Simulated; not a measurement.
**Bands, cutoff and cost in G0W0 for ZnGaAsSe (zincblende [110] superlattice) (Pmm2)**

Aim: see how the G0W0 gap of ZnGaAsSe (zincblende [110] superlattice) (Pmm2) on LDA moves with empty bands and screening cutoff, and what each rung costs.

Calculated with an electronic-structure code; G0W0 on LDA, plane waves, PAW; PAW set soft_1.

The structure was built from a prototype and need not be the compound's stable phase.

## 1. The starting structure

Symmetry: Pmm2, No. 25, orthorhombic system. Conventional cell: a = 3.951 Å, b = 4.004 Å, c = 5.549 Å, α = 90.00°, β = 90.00°, γ = 90.00°. Nearest to Zn lie 2 As at 2.37 Å and 2 Se at 2.46 Å. Nearest to Se lie 2 Zn at 2.46 Å and 2 Ga at 2.49 Å. Ga has 2 As at 2.39 Å and 2 Se at 2.49 Å nearest. Nearest to As lie 2 Zn at 2.37 Å and 2 Ga at 2.39 Å. It derives from ZnSe. Farther neighbours and most contacts between anions are not listed.

The structure was relaxed with LDA. The runs that relaxed it are not among those shown.

## 2. 43 empty bands, screening to 36 eV

Now the one-shot GW correction: screening in the RPA, then the self-energy of the levels asked for. This step takes PAW set soft_1 files.

Contents of input.yaml:

```yaml
crystal:
  lattice:
    - [3.9505104482, 0.0, 0.0]
    - [0.0, 5.5491390833, 0.0001737521]
    - [0.0, 0.0001228615, 4.0037667313]
  atoms:
    - { symbol: Zn, position: [0.0, -0.0165961102, 0.2499566618] }
    - { symbol: Se, position: [0.5, 0.2475216495, 0.2500336111] }
    - { symbol: Ga, position: [0.5, 0.5139893716, 0.7500325306] }
    - { symbol: As, position: [0.0, 0.7550850892, 0.7499771965] }
kpoints:
  mp_grid: { grid: [4, 4, 4] }
hamiltonian:
  xc: lda
  pseudopotentials: { kind: paw, paw: { folder: soft_1 }, xc_functional: pbe }
scf:
  occupations: { method: fixed }
gw:
  n_empty_bands: 43
  ecut_chi: 36
  qp_bands: [v2, c2]
  qp_kpoints: band_edges
  screening: { model: contour_deformation }
```

Started as:

```bash
dft run input.yaml --threads 4 --pin off --max-ram 17510MiB --backend cpu --events-out ev --progress --plain --runs-dir out
```

Numbers of over 12 decimals in the logs are rounded to 6 here.

Output:

```text
Engine: dft, aarch64-unknown-linux-gnu
Pseudopotentials: kind: paw
Pseudopotential: Zn, paw, valence charge 12, recommended cutoff 420 eV (normal), soft_1/Zn.paw
Pseudopotential: Se, paw, valence charge 16, recommended cutoff 420 eV (normal), soft_1/Se.paw
Pseudopotential: Ga, paw, valence charge 13, recommended cutoff 420 eV (normal), soft_1/Ga.paw
Pseudopotential: As, paw, valence charge 15, recommended cutoff 420 eV (normal), soft_1/As.paw
Functional definition: SPW92
  exchange = slater_x
  correlation = pw_c
Crystal: 4 atoms, lattice volume = 87.770 Å³
Basis set: ecut = 420 eV, 1719 PW (Γ)
Bands: 34, of which v1, the nominal top of the filled ones, is band 28 counted from 1 (27 counted from 0)
Symmetry: 2 space group operations
Space group: Pm (ITA 6), of the structure as read, at distance tolerance 4.4e-5 Å
k-points: 30 of 64 (time reversal used)
Non-local potential: Zn, projectors of the file, l = 0: 2, l = 1: 2, l = 2: 3, l = 3: 1
Non-local potential: Se, projectors of the file, l = 0: 2, l = 1: 2, l = 2: 3, l = 3: 1
Non-local potential: Ga, projectors of the file, l = 0: 2, l = 1: 2, l = 2: 3, l = 3: 1
Non-local potential: As, projectors of the file, l = 0: 2, l = 1: 2, l = 2: 3, l = 3: 1
PAW form: soft (Blöchl's): semilocal exchange-correlation on the pseudo side does not see the compensation charge
PAW frozen core: Zn, regenerated for the run's functional, and the local potential with it (the file was generated under x = pbe(κ = 0.804, μ = 0.219515), c = pbe(β = 0.066725))
PAW frozen core: Se, regenerated for the run's functional, and the local potential with it (the file was generated under x = pbe(κ = 0.804, μ = 0.219515), c = pbe(β = 0.066725))
PAW frozen core: Ga, regenerated for the run's functional, and the local potential with it (the file was generated under x = pbe(κ = 0.804, μ = 0.219515), c = pbe(β = 0.066725))
PAW frozen core: As, regenerated for the run's functional, and the local potential with it (the file was generated under x = pbe(κ = 0.804, μ = 0.219515), c = pbe(β = 0.066725))
PAW one-centre angular grid: Zn, 590 points (default); XC on 64 Gauss nodes
PAW one-centre angular grid: Se, 590 points (default); XC on 64 Gauss nodes
PAW one-centre angular grid: Ga, 590 points (default); XC on 64 Gauss nodes
PAW one-centre angular grid: As, 590 points (default); XC on 64 Gauss nodes
Initial density: superposition of atomic densities (chi_scale 0.1, normalization cell, long waves kept (reshape's long-wave potential 0.06 eV rms))
Initial wavefunctions: pseudopotential atomic-orbital guess
Functional: x = slater, c = lda
SCF iter   1: F=—  HF=-17113.116257 eV  |F-HF|=—  |Δ(HF+E_count)|=         —  Δρ=5.52e-2  dr2=4.07e0  ethr=3.10e-3  ⟨swp⟩=4.0  Hψ=3785  notcnv=0  defer=113
preconditioner: auto → Resta (q_TF=auto, 2.531 Å⁻¹)  ε∞=4.1  [insulator: Δε(μ)=0.476 eV  Ē_g=13.574 eV  n_scr=28 (ndim 8)  ℏωp=23.8 eV  f_vac=0.013  ε∞_Penn≈4.1]
SCF iter   2: F=—  HF=-17112.070209 eV  |F-HF|=—  |Δ(HF+E_count)|=    1.05e0  Δρ=2.32e-2  dr2=6.50e-1  ethr=3.10e-3  ⟨swp⟩=3.0  Hψ=1768  notcnv=0  defer=115
SCF iter   3: F=—  HF=-17111.849999 eV  |F-HF|=—  |Δ(HF+E_count)|=   2.20e-1  Δρ=1.29e-2  dr2=1.16e-1  ethr=1.16e-3  ⟨swp⟩=2.7  Hψ=2213  notcnv=0  defer=118
SCF iter   4: F=—  HF=-17111.805065 eV  |F-HF|=—  |Δ(HF+E_count)|=   4.49e-2  Δρ=5.36e-3  dr2=1.81e-2  ethr=2.06e-4  ⟨swp⟩=3.0  Hψ=1585  notcnv=0  defer=120
SCF iter   5: F=—  HF=-17111.803080 eV  |F-HF|=—  |Δ(HF+E_count)|=   1.99e-3  Δρ=1.62e-3  dr2=2.63e-3  ethr=3.23e-5  ⟨swp⟩=2.5  Hψ=1809  notcnv=0  defer=120
SCF iter   6: F=—  HF=-17111.802322 eV  |F-HF|=—  |Δ(HF+E_count)|=   7.58e-4  Δρ=5.33e-4  dr2=2.69e-4  ethr=4.69e-6  ⟨swp⟩=2.0  Hψ=1865  notcnv=0  defer=120
SCF iter   7: F=—  HF=-17111.802367 eV  |F-HF|=—  |Δ(HF+E_count)|=   4.47e-5  Δρ=3.53e-4  dr2=7.70e-5  ethr=4.80e-7  ⟨swp⟩=2.0  Hψ=1593  notcnv=0  defer=120
SCF iter   8: F=—  HF=-17111.802349 eV  |F-HF|=—  |Δ(HF+E_count)|=   1.79e-5  Δρ=1.12e-4  dr2=9.46e-6  ethr=1.37e-7  ⟨swp⟩=2.0  Hψ=1511  notcnv=0  defer=48
SCF iter   9: F=—  HF=-17111.802351 eV  |F-HF|=—  |Δ(HF+E_count)|=   2.54e-6  Δρ=2.16e-5  dr2=5.68e-7  ethr=1.69e-8  ⟨swp⟩=2.0  Hψ=1554  notcnv=0  defer=56
SCF iter  10: F=—  HF=-17111.802351 eV  |F-HF|=—  |Δ(HF+E_count)|=   5.02e-8  Δρ=1.10e-5  dr2=6.63e-8  ethr=1.79e-10  ⟨swp⟩=10.4  Hψ=4728  notcnv=0
SCF iter  11: F=-17111.802351 eV  HF=-17111.802351 eV  |F-HF|=1.77e-9  |Δ(HF+E_count)|=   1.58e-8  Δρ=6.05e-6  dr2=2.01e-8  ethr=1.18e-10  ⟨swp⟩=3.2  Hψ=2805  notcnv=0
SCF 1 converged in 11 iterations: F = -17111.802351 eV  dr2 = 2.01e-8
  greatest PAW one-centre occupation: 1.000 electrons in one spin orbital (limit 2), on the Se atom at site 1 (counted from 0), in its partial waves of l = 2
NSCF: frozen V_eff on 30 k-points
G₀W₀ screening: q 1/30
[... further progress lines ...]
SCF converged after 11 iterations
Free energy (F): -17111.802351 eV
Harris-Foulkes:  -17111.802351 eV  (|F-HF|=1.77e-9)
Internal energy: -17111.802351 eV  (E = F + TS)
E sigma→0 (E₀):  -17111.802351 eV
Fermi energy:    7.644033 eV
--- Per-component energies (eV) ---
  E_band       = -712.330317
  E_kinetic    = 472.102132
  E_local      = -8419.761647  (includes V_loc(G=0)·N_el)
  E_nonlocal   = -10.421361
  E_hartree    = 4331.812655
  E_xc         = -296.935121
  E_vxc        = -274.077616  (∫ρ·V_xc dr)
  E_paw        = -7718.111214  (= ΣΔE_a)
  E_vpaw       = -1143.796083  (= ΣTr[D̂ρ^β])
  E_aug_tail   = -0.000843  (compensation charges beyond the density's cutoff)
  E_ewald      = -5478.065167
  E_core_change = 7.578214  (= ΣΔE_core)
  E_smearing   = -0.000000  (= −TS)
  E_closure    = -0.000000  (closes the sum)
  Σ components = -17111.802351   (vs F -17111.802351, Δ=0.00e0)
--- Band table (eV; the first three rows and the last of 30) ---
  k-point 0: bands = [... 24 lower, 4.7596, 7.2726, 7.3485, 7.6440, 8.0024, 9.3142, 9.9729, 11.7756, ... 2 higher]
  k-point 1: bands = [... 24 lower, 4.9265, 5.1576, 6.1443, 7.1022, 9.7302, 10.2091, 11.9542, 12.0854, ... 2 higher]
  k-point 2: bands = [... 24 lower, 4.0121, 4.4290, 5.8727, 6.5101, 10.3356, 11.2049, 12.5957, 13.2570, ... 2 higher]
  k-point 29: bands = [... 24 lower, 3.6361, 3.7740, 4.3584, 4.7462, 11.5958, 11.6840, 12.8671, 13.1239, ... 2 higher]
--- G₀W₀: contour deformation, 8 samples at zero and on the imaginary axis and 1 off it, 64 q-points, 43 empty bands' worth ---
  eigenvalues of the whole cell's RPA ε∞ on this k-mesh (on a slab, of 1 + 4πα/V) = 25.3924, 33.5761, 94.2091; static W/v taken at q = 0 is 0.016900
  gw.qp_kpoints: band_edges: 10 of 30 stored k-points solved, in 1 pass; an edge of the gap read off the rows below is read off those points alone
    valence top: of the k-points left out ik 3 came nearest to being solved in a further pass, in band 28 (counted from 1, as in the quasiparticle table): it holds the edge there only if its correction is more favourable than any solved in that band by at least 0.463 eV; those differ by 0.107 eV
    conduction bottom: of the k-points left out ik 3 came nearest to being solved in a further pass, in band 29 (counted from 1, as in the quasiparticle table): it holds the edge there only if its correction is more favourable than any solved in that band by at least 0.662 eV; those differ by 0.643 eV
  `?` marks the rows in doubt; gw_qp.tsv's column doubts and the gw_qp event give each row's grounds
    ik  band        ε_KS         Σx   Σc(E_QP)       V_xc       Z   E_QP_lin       E_QP  E_QP is
     0    27      7.3485   -19.3435     2.1954   -17.3848  0.7366     7.5813     7.5852  root
     0    28      7.6440   -19.0513     2.1602   -17.0941  0.7353     7.8439     7.8470  root
     0    29      8.0024   -11.1974    -2.9358   -15.1979  0.7485     9.0403     9.0672  root ?
     0    30      9.3142    -7.6739    -3.6227   -11.8457  0.7492     9.8893     9.8633  root ?
     9    27      6.4838   -17.4640     2.1109   -15.6449  0.7307     6.7699     6.7756  root
     9    28      6.5711   -17.1622     2.1780   -15.2511  0.7305     6.8332     6.8381  root
     9    29      8.8311   -10.4212    -3.2786   -14.7853  0.7471     9.8868     9.9165  root ?
     9    30      9.3072    -8.8312    -3.5698   -13.4238  0.7508    10.3134    10.3301  root ?
    10    27      6.3261   -18.0181     2.1905   -15.9955  0.7273     6.4919     6.4941  root
    10    28      7.5129   -18.6231     2.2061   -16.6191  0.7336     7.7120     7.7150  root
    10    29      9.0480    -9.3432    -3.3606   -13.6223  0.7413     9.9155     9.9665  root
    10    30     10.7176    -9.0455    -3.7255   -13.7405  0.7425    11.6647    11.6872  root ?
    13    27      6.7803   -18.6444     2.1455   -16.7210  0.7329     6.9989     7.0024  root
    13    28      7.2297   -18.1316     2.2489   -16.0573  0.7304     7.4019     7.4043  root
    13    29      8.8841    -9.5516    -3.3354   -13.8674  0.7436     9.8421     9.8645  root ?
    13    30     10.5464    -8.2810    -3.7117   -12.8848  0.7436    11.3723    11.4385  root
    15    27      5.4698   -18.2320     2.7456   -15.5634  0.7154     5.5462     5.5468  root
    15    28      5.6724   -16.3176     2.3271   -14.1837  0.7192     5.8627     5.8656  root
    15    29     10.1220    -9.0403    -3.4918   -13.4127  0.7427    10.9321    11.0025  root
    15    30     10.1775    -7.9320    -3.6053   -12.3265  0.7462    10.9110    10.9667  root ?
    18    27      6.3012   -18.0206     2.3559   -15.8513  0.7262     6.4851     6.4878  root
    18    28      6.4047   -18.1373     2.2998   -16.0188  0.7283     6.5836     6.5861  root
    18    29     10.3090   -10.0189    -3.6258   -14.7647  0.7353    11.3931    11.4291  root ?
    18    30     10.8390    -8.4710    -3.8571   -13.3076  0.7400    11.7993    11.8186  root ?
    20    27      5.1278   -18.5126     2.6899   -15.9846  0.7191     5.2876     5.2896  root
    20    28      7.2549   -17.8216     2.2801   -15.7167  0.7296     7.4277     7.4302  root
    20    29      9.5092    -9.2187    -3.7186   -13.9433  0.7334    10.5057    10.5152  root
    20    30     11.6999    -8.6027    -3.9494   -13.5088  0.7358    12.6303    12.6567  root
    22    27      5.3328   -17.4633     2.7863   -14.7547  0.7119     5.4098     5.4105  root
    22    28      5.4664   -15.9936     2.4593   -13.6941  0.7136     5.6240     5.6262  root
    22    29      8.9013    -7.3748    -3.4575   -11.3098  0.7527     9.4014     9.3788  root
    22    30      9.2378    -9.7349    -3.2476   -13.7855  0.7461     9.9766    10.0408  root ?
    23    27      5.8713   -17.9372     2.3647   -15.6899  0.7212     5.9875     5.9887  root
    23    28      7.3080   -17.9581     2.2835   -15.8546  0.7304     7.4855     7.4880  root
    23    29      8.8630   -10.0357    -3.3148   -14.3445  0.7406     9.8408     9.8569  root ?
    23    30     11.0154    -9.6807    -3.7551   -14.5960  0.7391    12.1292    12.1756  root ?
    27    27      6.8647   -18.5212     2.2086   -16.5008  0.7331     7.0503     7.0529  root
    27    28      7.3635   -18.1095     2.2900   -16.0046  0.7308     7.5460     7.5486  root
    27    29      7.9182    -9.7977    -3.1347   -13.8981  0.7479     8.8545     8.8840  root ?
    27    30     10.0182    -9.3516    -3.6352   -14.1324  0.7479    11.1153    11.1638  root ?
```

Run time: 43 s. Hardware: 4 threads of Arm Neoverse V1, shared host; peak memory 0.52 GiB; 2.5 min of CPU time.

This step gave:

- bands summed: 71
- RPA ε∞ on this mesh (eigenvalues): 25.39, 33.58, 94.21
- plane waves in the screening matrix: 37
- q-points in the mesh: 64
- G0W0 gap on the mesh: 1.037 eV
- k of the valence top: 0, 0, 0
- k of the conduction bottom: -0.5, -0.5, 0
- starting gap on the mesh: 0.2742 eV
- Z at the valence top: 0.7353
- Z at the conduction bottom: 0.7479
- least direct G0W0 gap on the computed points: 1.220 eV

The gap on the mesh goes from 0.27 eV to 1.04 eV, a correction of +0.76 eV. The program marks an edge row as in doubt. Between the two edge states, bare exchange in place of the xc potential would open the gap by 6.06 eV, and correlation takes back 5.29 eV.

## 3. 170 empty bands, screening to 90 eV

Another rung: the empty bands reach about as high as the screening cutoff, so the two stay in balance.

Edit input.yaml of step 2 so:

```diff
@@ -18,4 +18,4 @@
 gw:
-  n_empty_bands: 43
-  ecut_chi: 36
+  n_empty_bands: 170
+  ecut_chi: 90.0
   qp_bands: [v2, c2]
```

Output:

```text
[...]
Crystal: 4 atoms, lattice volume = 87.770 Å³
Basis set: ecut = 420 eV, 1719 PW (Γ)
Bands: 34, of which v1, the nominal top of the filled ones, is band 28 counted from 1 (27 counted from 0)
[... 1 set-up line as in the run before ...]
[...]
k-points: 30 of 64 (time reversal used)
[...]
SCF iter   1: F=—  HF=-17113.116257 eV  |F-HF|=—  |Δ(HF+E_count)|=         —  Δρ=5.52e-2  dr2=4.07e0  ethr=3.10e-3  ⟨swp⟩=4.0  Hψ=3785  notcnv=0  defer=113
[...]
SCF iter  11: F=-17111.802351 eV  HF=-17111.802351 eV  |F-HF|=1.77e-9  |Δ(HF+E_count)|=   1.58e-8  Δρ=6.05e-6  dr2=2.01e-8  ethr=1.18e-10  ⟨swp⟩=3.2  Hψ=2805  notcnv=0
SCF 1 converged in 11 iterations: F = -17111.802351 eV  dr2 = 2.01e-8
[...]
NSCF: frozen V_eff on 30 k-points
G₀W₀ screening: q 1/30
[... further progress lines ...]
SCF converged after 11 iterations
Free energy (F): -17111.802351 eV
[...]
Internal energy: -17111.802351 eV  (E = F + TS)
E sigma→0 (E₀):  -17111.802351 eV
Fermi energy:    7.644033 eV
[...]
--- Band table (eV; the first three rows and the last of 30) ---
  k-point 0: bands = [... 24 lower, 4.7596, 7.2726, 7.3485, 7.6440, 8.0024, 9.3142, 9.9729, 11.7756, ... 2 higher]
  k-point 1: bands = [... 24 lower, 4.9265, 5.1576, 6.1443, 7.1022, 9.7302, 10.2091, 11.9542, 12.0854, ... 2 higher]
  k-point 2: bands = [... 24 lower, 4.0121, 4.4290, 5.8727, 6.5101, 10.3356, 11.2049, 12.5957, 13.2570, ... 2 higher]
  k-point 29: bands = [... 24 lower, 3.6361, 3.7740, 4.3584, 4.7462, 11.5958, 11.6840, 12.8671, 13.1239, ... 2 higher]
[...]
0    27      7.3485   -19.3435     1.7524   -17.3848  0.7285     7.1370     7.1422  root
     0    28      7.6440   -19.0513     1.7426   -17.0941  0.7278     7.4237     7.4294  root
     0    29      8.0024   -11.1974    -3.4406   -15.1979  0.7429     8.5964     8.5623  root ?
     0    30      9.3142    -7.6739    -3.8847   -11.8457  0.7465     9.6158     9.6013  root
     9    27      6.4838   -17.4640     1.6370   -15.6449  0.7237     6.2978     6.3017  root
     9    28      6.5711   -17.1622     1.6942   -15.2511  0.7240     6.3482     6.3542  root
     9    29      8.8311   -10.4212    -3.7975   -14.7853  0.7418     9.4330     9.3977  root ?
     9    30      9.3072    -8.8312    -4.0489   -13.4238  0.7468     9.8860     9.8509  root ?
    10    27      6.3261   -18.0181     1.8037   -15.9955  0.7206     6.1012     6.1072  root
    10    28      7.5129   -18.6231     1.7810   -16.6191  0.7265     7.2834     7.2899  root
    10    29      9.0480    -9.3432    -3.8393   -13.6223  0.7363     9.5125     9.4878  root
[...]
18    29     10.3090   -10.0189    -4.1850   -14.7647  0.7297    10.9055    10.8698  root ?
[...]
20    29      9.5092    -9.2187    -4.2134   -13.9433  0.7281    10.0541    10.0204  root ?
[...]
22    30      9.2378    -9.7349    -3.6790   -13.7855  0.7416     9.6293     9.6094  root ?
[...]
23    29      8.8630   -10.0357    -3.8132   -14.3445  0.7351     9.3896     9.3586  root
    23    30     11.0154    -9.6807    -4.3269   -14.5960  0.7345    11.6402    11.6038  root ?
    27    27      6.8647   -18.5212     1.7936   -16.5008  0.7256     6.6312     6.6380  root
    27    28      7.3635   -18.1095     1.8637   -16.0046  0.7244     7.1143     7.1223  root
    27    29      7.9182    -9.7977    -3.6046   -13.8981  0.7431     8.4443     8.4140  root
    27    30     10.0182    -9.3516    -4.1797   -14.1324  0.7438    10.6541    10.6192  root ?
```

The job ended after 2.9 min (4 threads; peak memory 0.99 GiB; 11 min of CPU time).

This step gave:

| Item | Value |
| --- | --- |
| bands summed | 198 |
| RPA ε∞ on this mesh (eigenvalues) | 24.83, 32.30, 92.02 |
| plane waves in the screening matrix | 161 |
| q-points in the mesh | 64 |
| G0W0 gap on the mesh | 0.9846 eV |
| k of the valence top | 0, 0, 0 |
| k of the conduction bottom | -0.5, -0.5, 0 |
| starting gap on the mesh | 0.2742 eV |
| Z at the valence top | 0.7278 |
| Z at the conduction bottom | 0.7431 |
| least direct G0W0 gap on the computed points | 1.133 eV |

Against the run with 4×4×4 mesh, 43 empty bands, screening to 36 eV, PAW set soft_1 files, the gap moves by −0.05 eV.

## 4. The runs together

Times are wall times on 4 threads of Arm Neoverse V1, shared host, good to a factor of about two.

| mesh | files | frequency | bands summed | cutoff (eV) | start (eV) | G0W0 (eV) | time | host memory (GiB) |
| --- | --- | --- | --- | --- | --- | --- | --- | --- |
| 4×4×4 | PAW set soft_1 | contour deformation | 71 | 36 | 0.274 | 1.037 | 43 s | 0.52 |
| 4×4×4 | PAW set soft_1 | contour deformation | 198 | 90 | 0.274 | 0.985 | 2.9 min | 0.99 |

The parts of the quasiparticle energy at the two band edges (eV; QP = start + Σx + Σc − Vxc):

```csv
run,edge,start,Σx,Σc,Vxc,Z,QP
71 bands,valence top,7.64,-19.05,2.16,-17.09,0.74,7.85
71 bands,conduction bottom,7.92,-9.80,-3.13,-13.90,0.75,8.88
198 bands,valence top,7.64,-19.05,1.74,-17.09,0.73,7.43
198 bands,conduction bottom,7.92,-9.80,-3.60,-13.90,0.74,8.41
```

## 5. Outcome

* 71 bands, 36 eV: 1.037 eV
* 198 bands, 90 eV: 0.985 eV
* mesh and start: 4×4×4, LDA

From 71 to 198 bands the gap moves by −0.05 eV while the time grows 4.1-fold. Σc changes by −0.42 eV at the valence top and −0.47 eV at the conduction bottom, so the levels themselves move more than the gap between them. The 4×4×4 mesh is coarse for this cell (its supercell is 16 Å along the shortest edge). The RPA ε∞ on it, from the LDA start, is 24.83, 32.30 and 92.02; such meshes misread the long-range screening, most where the gap is narrow. The RPA ε∞ on this mesh reaches over 25; with a narrow direct gap a coarse mesh can overstate it, and the correction is then too small. The many-body steps are scalar-relativistic: spin-orbit coupling is not in them.

[Paths, hosts, dates, memory and timing lines, banners, echoed tables and standing remarks are left out of the program output.]

[Logs are printed without paths, hosts, clocks, repeated set-up lines and the standing remarks that a program may print on its own settings, such as how far it seeks lower states.]

[Runs of the session that timed out or met a known fault of the program may be left out.]

[Cells called generated may have been cut or substituted from an entry of the Crystallography Open Database or the Materials Project.]

[Hosts, paths, dates, database ids (printed as entryN), source tags and the programs' standing remarks are cut or masked in the printed files.]
